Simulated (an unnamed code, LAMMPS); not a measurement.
# A ladder of settings on liquid Li2CO3 at 1100 K (114 atoms), part 3 of 3

One fixed geometry of liquid Li2CO3 at 1100 K (114 atoms) is solved on a ladder of settings. A setting counts as converged where the r.m.s. difference of forces stays under 1 % of the r.m.s. force.

unnamed code; Kohn-Sham DFT, PBE, PAW (set soft_2), plane waves.

The cell: 19 C, 57 O and 38 Li. The starting topology of bonds comes from the classical model. Sampling is at Γ alone, for a cell whose shortest periodic width is 11 Å.

So far. Step 8 (Cutoff 300 eV): Forces differ from the reference by 110 meV/Å r.m.s., 4.2 % of their size, over a tolerance of 1 %; the energy by +256 meV/atom and the pressure by +0.65 GPa. The setting is coarser than the default on purpose. Step 9 (Support functions medium): Forces differ from the reference by 6.3 meV/Å r.m.s., 0.24 % of their size, well within a tolerance of 1 %; the energy by -5.0 meV/atom and the pressure by -0.032 GPa.

## Step 11: The reference in detail

The comparisons rest on this run, so its electronic structure is set out here.

Neighbours are counted within 2.58 Å (O-Li), 1.73 Å (O-C).

Length of the force by element and coordination:

| element | coordination | atoms | mean length of the force (eV/Å) | spread | least | most |
| --- | --- | --- | --- | --- | --- | --- |
| C | all | 19 | 5.10 | 2.39 | 1.55 | 9.38 |
| Li | all | 38 | 0.772 | 0.362 | 0.169 | 1.48 |
| Li | 2 | 2 | 0.495 | 0.0697 | 0.425 | 0.564 |
| Li | 3 | 5 | 0.459 | 0.190 | 0.169 | 0.686 |
| Li | 4 | 14 | 0.840 | 0.348 | 0.402 | 1.48 |
| Li | 5 | 17 | 0.841 | 0.369 | 0.194 | 1.38 |
| O | all | 57 | 4.51 | 2.98 | 0.837 | 14.8 |
| O | 2 | 2 | 4.67 | 1.54 | 3.13 | 6.21 |
| O | 3 | 15 | 4.51 | 3.37 | 1.08 | 14.8 |
| O | 4 | 32 | 4.39 | 2.90 | 0.837 | 12.5 |
| O | 5 | 8 | 4.96 | 2.72 | 1.41 | 10.7 |

Intrinsic-atomic-orbital charges by element and coordination:

| element | coordination | atoms | mean charge (e) | spread | least | most |
| --- | --- | --- | --- | --- | --- | --- |
| C | all | 19 | 0.611 | 0.026 | 0.545 | 0.666 |
| Li | all | 38 | 0.774 | 0.0175 | 0.748 | 0.828 |
| Li | 2 | 2 | 0.816 | 0.0129 | 0.803 | 0.828 |
| Li | 3 | 5 | 0.788 | 0.0179 | 0.767 | 0.818 |
| Li | 4 | 14 | 0.771 | 0.0136 | 0.748 | 0.794 |
| Li | 5 | 17 | 0.768 | 0.011 | 0.750 | 0.790 |
| O | all | 57 | -0.720 | 0.0439 | -0.806 | -0.633 |
| O | 2 | 2 | -0.681 | 0.0063 | -0.688 | -0.675 |
| O | 3 | 15 | -0.701 | 0.0449 | -0.784 | -0.633 |
| O | 4 | 32 | -0.731 | 0.0402 | -0.806 | -0.645 |
| O | 5 | 8 | -0.719 | 0.0436 | -0.771 | -0.655 |

States in the cell by windows of 1 eV, zero at the Fermi level; the larger projections on atomic orbitals stand beside the total:

| from (eV) | to (eV) | total | O p | Li s | C p | O s |
| --- | --- | --- | --- | --- | --- | --- |
| -18 | -11 | 0.0 | 0.0 | 0.0 | 0.0 | 0.0 |
| -11 | -10 | 8.8 | 4.9 | 0.5 | 0.1 | 2.3 |
| -10 | -9 | 22.8 | 13.1 | 1.0 | 2.0 | 4.9 |
| -9 | -8 | 51.1 | 31.8 | 1.3 | 9.2 | 7.2 |
| -8 | -7 | 59.8 | 38.2 | 0.9 | 12.6 | 7.1 |
| -7 | -6 | 9.5 | 6.3 | 0.1 | 1.7 | 1.3 |
| -6 | -5 | 5.1 | 4.8 | 0.2 | 0.0 | 0.0 |
| -5 | -4 | 48.4 | 45.8 | 1.3 | 0.2 | 0.3 |
| -4 | -3 | 66.2 | 63.5 | 1.1 | 0.3 | 0.3 |
| -3 | -2 | 45.2 | 43.9 | 0.4 | 0.1 | 0.1 |
| -2 | -1 | 18.5 | 18.1 | 0.1 | 0.0 | 0.0 |
| -1 | 0 | 6.7 | 6.5 | 0.0 | 0.0 | 0.0 |
| 0 | 1 | 4.0 | 1.6 | 0.4 | 1.3 | 0.1 |
| 1 | 2 | 0.1 | 0.0 | 0.1 | 0.0 | 0.0 |
| 2 | 3 | 9.3 | 1.8 | 3.7 | 1.9 | 0.6 |
| 3 | 4 | 25.4 | 7.0 | 5.9 | 7.6 | 0.9 |
| 4 | 5 | 21.7 | 3.8 | 7.8 | 4.0 | 1.1 |

Between -26 and -18 eV lie 114 more states.

The stored curve holds about 456 of the 532 electrons; the rest, give or take the few that broadening carries across the Fermi level, lie in deeper levels below its range.

The levels nearest the highest filled one (over half full), pooled over k-points and spins:

| level less the highest filled one (eV) | occupation |
| --- | --- |
| -0.646 | 2 |
| -0.563 | 2 |
| -0.395 | 2 |
| -0.312 | 2 |
| -0.134 | 2 |
| 0 | 2 |
| 1.21 | 0 |
| 1.35 | 0 |
| 2.71 | 0 |
| 3.13 | 0 |
| 3.37 | 0 |
| 3.53 | 0 |

Electrostatic potential energy in the ac plane at fractional y = 0.359, with atoms of C and O and Li within 0.2 Å of it. With pseudopotentials it is smooth inside the atoms' cores, unlike the true potential.

Ten even steps from '_' (-43 eV) to '@' (8 eV), each cell a mean:
```
%%::__..**@@@@@@@@@@%%--__--##@@@@@@%%%%%%##%%@@@@@@@@@@@@@@@@
**::__==%%@@@@@@@@@@**____..%%@@@@@@%%##--..--##@@@@@@@@@@@@%%
::____--%%@@@@@@@@@@%%--::==@@@@@@@@%%**..____**%%@@@@@@@@##**
==....--==##@@@@@@@@@@@@%%@@@@@@@@@@%%++..__==##@@@@@@@@@@##**
%%##**..__::%%@@@@@@@@@@@@@@@@@@@@@@**..__..##@@@@@@@@@@@@@@@@
@@@@%%--..--%%@@@@@@@@@@@@%%%%%%%%@@##::__::%%@@@@@@@@%%%%@@@@
@@@@@@%%##%%@@@@@@@@@@@@@@%%##%%%%@@@@%%##%%@@@@@@@@@@%%%%%%@@
@@@@@@@@@@@@@@@@@@@@@@@@@@%%%%%%%%@@@@@@@@@@@@@@@@@@@@%%%%%%@@
@@%%%%##%%@@@@@@@@@@@@@@@@@@@@@@@@@@%%%%%%@@@@@@%%****%%@@@@@@
@@%%**++##%%@@@@@@@@%%%%@@@@@@@@%%%%%%%%@@@@@@@@--____++@@@@@@
@@@@%%##%%%%@@@@@@%%####%%@@@@%%####%%@@@@@@@@@@==..__==%%@@@@
@@@@@@@@@@@@@@@@@@@@@@%%%%%%@@@@@@@@@@@@@@@@@@@@%%****####%%@@
@@@@@@@@@@@@@@@@@@@@@@@@%%%%@@@@@@@@@@@@@@@@@@@@@@@@%%%%%%@@@@
@@@@@@@@%%@@@@@@@@@@@@@@@@@@@@@@@@@@@@@@##****%%@@@@@@@@@@@@@@
@@@@@@##******%%@@@@@@@@@@@@@@@@@@@@@@%%++::--**@@@@@@@@@@@@@@
@@@@@@%%==____--%%@@%%%%%%@@@@@@@@@@@@%%**--==##@@@@@@@@@@@@@@
@@@@@@%%--____::##%%##++++%%@@@@@@@@@@@@%%%%%%@@@@@@@@@@@@@@@@
@@@@@@%%##==--**%%%%++::::**@@@@@@@@@@@@@@@@@@@@@@@@@@@@@@@@@@
@@@@@@@@@@##**##@@%%**====##@@@@@@@@@@@@@@@@@@@@@@%%@@@@@@@@@@
@@@@@@@@@@@@%%@@@@@@@@%%%%@@@@@@@@@@@@@@@@@@@@@@@@@@@@@@@@@@@@
@@@@@@@@@@@@@@@@@@@@@@@@%%%%@@@@@@%%%%##%%@@@@@@@@@@@@@@@@@@@@
@@@@@@@@@@@@@@@@@@@@@@##**++##%%%%**----**%%@@@@@@@@@@@@@@@@@@
@@@@##%%@@@@@@@@@@@@%%==____==%%%%**----++%%@@@@@@@@@@@@@@@@@@
@@==..::##@@@@@@@@@@%%==____==%%%%%%****%%%%@@@@@@@@@@@@@@@@@@
```
Columns run along a (10.9 Å; values clipped at the 3rd and 97th percentile), rows up along c (10.9 Å). Atoms in or near the plane, at fractional coordinates: C at (0.41, 0.03), O at (0.39, 0.92), C at (0.69, 0.89), O at (0.65, 0.79), O at (0.82, 0.58), C at (0.19, 0.32), C at (0.05, 0.88), O at (0.14, 0.79), O at (0.08, 0.99), Li at (0.38, 0.26), Li at (0.69, 0.37), Li at (0.60, 0.07).

Valence density in the ac plane at fractional y = 0.359, with atoms of C and O and Li within 0.2 Å of it. It is the smooth field of the valence electrons, not physical close to the nuclei.

Ten steps, logarithmic in the rise over the least value, from '0' (0.0 e/Å³) to '9' (6.7 e/Å³), each cell a mean:
```
5899631012578753101345532100112
5787421013699852102466642101344
7776431112588742012567642112466
6677764211244421124788642012466
4468986310011100136998631001344
2358985200000010136898521001122
1235653100000011123565310011110
0112211001111011111221112332100
0112100012332112332110135765311
1135300124654224554210258997421
2123100135654334664210247997432
1111100023443223443200135665432
1122221011221112221100012333321
0134542111000011110024411222110
0245665432100012211169841221100
0135676543110123321158731111000
0124567643355223321112222321000
0012467642699522211000234542100
0002456642477311100000235542100
0001245532112222100000123432100
0000122211123443212100011110000
1121110001245664348840000000000
3555310001356764349951110000001
5898631002467753214433321000002
```
Columns run along a (10.9 Å), rows up along c (10.9 Å). Atoms in or near the plane, at fractional coordinates: C at (0.41, 0.03), O at (0.39, 0.92), C at (0.69, 0.89), O at (0.65, 0.79), O at (0.82, 0.58), C at (0.19, 0.32), C at (0.05, 0.88), O at (0.14, 0.79), O at (0.08, 0.99), Li at (0.38, 0.26), Li at (0.69, 0.37), Li at (0.60, 0.07).

Mean intrinsic-atomic-orbital charges: C +0.61, Li +0.77, O -0.72 e.

## Step 12: Local order

These statistics describe the geometry on which the runs were made.

Density 1.79 g/cm³, 11.41 Å³ an atom.

Pair distribution functions g(r), in bins of 0.2 Å:

| r (Å) | total | O-O | O-Li | O-C | Li-Li | Li-C | C-C |
| --- | --- | --- | --- | --- | --- | --- | --- |
| 1.10 | 0.35 | 0.00 | 0.00 | 2.11 | 0.00 | 0.00 | 0.00 |
| 1.30 | 2.50 | 0.00 | 0.00 | 15.03 | 0.00 | 0.00 | 0.00 |
| 1.50 | 0.00 | 0.00 | 0.00 | 0.00 | 0.00 | 0.00 | 0.00 |
| 1.70 | 0.03 | 0.00 | 0.08 | 0.00 | 0.00 | 0.00 | 0.00 |
| 1.90 | 0.93 | 0.17 | 2.66 | 0.00 | 0.00 | 0.00 | 0.00 |
| 2.10 | 1.63 | 2.27 | 2.99 | 0.00 | 0.00 | 0.61 | 0.00 |
| 2.30 | 1.19 | 1.44 | 1.85 | 0.00 | 0.13 | 1.75 | 0.00 |
| 2.50 | 0.63 | 0.00 | 1.03 | 0.00 | 1.00 | 1.60 | 0.00 |
| 2.70 | 0.69 | 0.26 | 0.69 | 0.00 | 0.80 | 2.79 | 0.00 |
| 2.90 | 0.77 | 0.98 | 0.71 | 0.11 | 0.85 | 1.62 | 0.00 |
| 3.10 | 0.92 | 1.10 | 0.59 | 0.34 | 1.11 | 2.38 | 0.00 |
| 3.30 | 1.20 | 1.38 | 0.92 | 1.04 | 1.77 | 1.52 | 0.28 |
| 3.50 | 0.95 | 1.12 | 0.83 | 0.97 | 1.11 | 0.77 | 0.72 |
| 3.70 | 1.11 | 1.17 | 0.98 | 1.71 | 1.47 | 0.37 | 0.41 |
| 3.90 | 1.08 | 1.03 | 1.15 | 1.34 | 1.17 | 0.52 | 0.95 |
| 4.10 | 1.09 | 1.02 | 0.98 | 1.82 | 0.90 | 0.43 | 1.92 |
| 4.30 | 1.04 | 0.92 | 1.00 | 1.34 | 1.05 | 0.62 | 2.46 |
| 4.50 | 0.99 | 0.89 | 0.90 | 1.27 | 0.99 | 0.68 | 2.68 |
| 4.70 | 1.02 | 1.09 | 1.12 | 0.96 | 0.91 | 0.61 | 1.79 |
| 4.90 | 0.95 | 1.02 | 1.05 | 0.80 | 0.78 | 0.90 | 1.08 |
| 5.10 | 1.03 | 1.25 | 0.97 | 0.99 | 0.87 | 1.02 | 0.77 |
| 5.30 | 1.01 | 1.10 | 0.93 | 1.06 | 0.99 | 0.97 | 1.13 |

Bonds by pair of elements; cutoffs follow the first minimum of g(r), held within bounds set by covalent radii, and pairs that aren't listed don't count as bonded:

| pair A-B | cutoff (Å) | bonds | mean length (Å) | spread (Å) | shortest (Å) | B about A | A about B |
| --- | --- | --- | --- | --- | --- | --- | --- |
| O-Li | 2.58 | 160 | 2.15 | 0.195 | 1.77 | 2.81 | 4.21 |
| O-C | 1.73 | 57 | 1.26 | 0.051 | 1.14 | 1 | 3 |

How many atoms have how many bonded neighbours:

| element | mean | 2 | 3 | 4 | 5 |
| --- | --- | --- | --- | --- | --- |
| C | 3 | 0 | 19 | 0 | 0 |
| Li | 4.21 | 2 | 5 | 14 | 17 |
| O | 3.81 | 2 | 15 | 32 | 8 |

For some of the pairs, g(r) has its first main peak near 2.2 Å (O-O), 2.0 Å (O-Li) and 1.3 Å (O-C). With the cutoffs above, all C atoms have 3, 45 % of Li atoms have 5 and 56 % of O atoms have 4 bonded neighbours.

The surroundings of Li80, picked at random, nearest first, numbered as they follow in the input and with coordinates relative to it.

| atom | x | y | z | distance (Å) | bonds | intrinsic-atomic-orbital charge (e) | Fx | Fy | Fz (eV/Å) |
| --- | --- | --- | --- | --- | --- | --- | --- | --- | --- |
| Li80 | 0.00 | 0.00 | 0.00 | 0.00 | 5 | 0.76 | 0.04 | 0.17 | -0.73 |
| O4 | 0.34 | -1.37 | -1.36 | 1.96 | 4 | -0.79 | -1.61 | -6.60 | 5.98 |
| O48 | -0.86 | 1.79 | 0.45 | 2.04 | 4 | -0.71 | -2.66 | 0.46 | 1.92 |
| O47 | -1.97 | -0.17 | 0.65 | 2.08 | 4 | -0.73 | 0.19 | 0.59 | 2.74 |
| O24 | 1.36 | -0.54 | 1.53 | 2.11 | 4 | -0.73 | -0.83 | 1.16 | 0.70 |
| O3 | 0.48 | 0.42 | -2.13 | 2.23 | 3 | -0.63 | -2.64 | 14.61 | -0.09 |
| Li99 | -0.85 | -0.68 | 2.13 | 2.39 | 4 | 0.75 | -0.29 | 0.12 | 0.80 |
| C1 | 0.95 | -0.62 | -2.11 | 2.40 | 3 | 0.64 | 1.30 | -6.29 | -4.72 |
| C45 | -2.07 | 1.17 | 0.59 | 2.45 | 3 | 0.60 | 2.97 | -3.27 | -6.65 |
| Li89 | 0.39 | 2.07 | 1.99 | 2.90 | 4 | 0.75 | -0.06 | 0.51 | 0.31 |

The column of bonds counts only the pairs O-Li within 2.58 Å, O-C within 1.73 Å; other neighbours, such as metal atoms beside each other in a compound, aren't counted, and periodic images can show an atom twice.

## Step 13: Summary of results

| Item | Value |
| --- | --- |
| free energy per atom | -394.1154 eV/atom |
| pressure | 7.846 GPa |
| r.m.s. force component | 2.592 eV/Å |
| gap (highest filled to lowest empty level) | 1.21 eV |
| wall time of the 7 DFT runs | 14 min |

No finished run tests a higher cutoff or a denser k-mesh on its own, so convergence there is open. Of the numerical variants, support functions medium (0.24 %) and support functions low (0.24 %) stay within 1 % of the reference; cutoff 300 eV (4.2 %) and cutoff 250 eV (10 %) lie over 1 %. Among the changes of functional, dispersion, potentials or spin set against this reference, functional LDA moves the forces most, by 312 meV/Å r.m.s. (12 %). At 114 atoms the fastest of the runs at a preset level, support functions low, takes roughly 6.6 times the time of plane waves (whose run also made extra analyses, so the like-for-like ratio is larger), in 13 SCF cycles against 11. Differences between support functions and plane waves include what basis error the plane-wave run still has.

Between filled and empty levels lie 1.21 eV (at Γ alone); a semilocal functional tends to put such gaps too low. In a disordered cell it changes from sample to sample and from frame to frame. With the cutoffs above, all C atoms have 3, 45 % of Li atoms have 5 and 56 % of O atoms have 4 bonded neighbours.

What to keep in mind: The force components of 2.6 eV/Å r.m.s. hold both thermal displacement and the mismatch between the potential that made the cell and DFT. The stress is far from hydrostatic: its diagonal is 6.4, 6.7, 10.5 GPa, compression counted positive. The pressure of 7.8 GPa is that of one thermal frame, in which the classical model's bond lengths enter as well as the volume, without the kinetic term.

Wall times in the study that this comes from, which may hold more runs than are used here (Li2CO3, 114 atoms), on shared hosts:

| program | run | level | k-mesh | cutoff | hardware | wall time |
| --- | --- | --- | --- | --- | --- | --- |
| unnamed code | SCF and DOS | PBE | 1×1×1 | 420 eV | 4 threads of Arm Neoverse N1 | 44 s |
| unnamed code | SCF and DOS | PBE, low-accuracy support functions | 1×1×1 | 420 eV | 4 threads of Arm Neoverse N1 | 4.8 min |
| unnamed code | SCF and DOS (altered settings) | PBE | 1×1×1 | 250 eV | 4 threads of Arm Neoverse N1 | 24 s |
| unnamed code | SCF and DOS | r2SCAN | 1×1×1 | 500 eV | 4 threads of Arm Neoverse N1 | 96 s |
| unnamed code | SCF and DOS | LDA | 1×1×1 | 420 eV | 4 threads of Arm Neoverse N1 | 38 s |
| unnamed code | SCF and DOS (altered settings) | PBE | 1×1×1 | 300 eV | 4 threads of Arm Neoverse N1 | 26 s |
| unnamed code | SCF and DOS | PBE, medium-accuracy support functions | 1×1×1 | 464 eV | 4 threads of Arm Neoverse N1 | 5.3 min |

[Logs are printed without paths, hosts, clocks, repeated set-up lines and the standing remarks that a program may print on its own settings, such as how far it seeks lower states.]

[Hosts, paths, dates, database ids (printed as entryN), source tags and the programs' standing remarks are cut or masked in the printed files.]
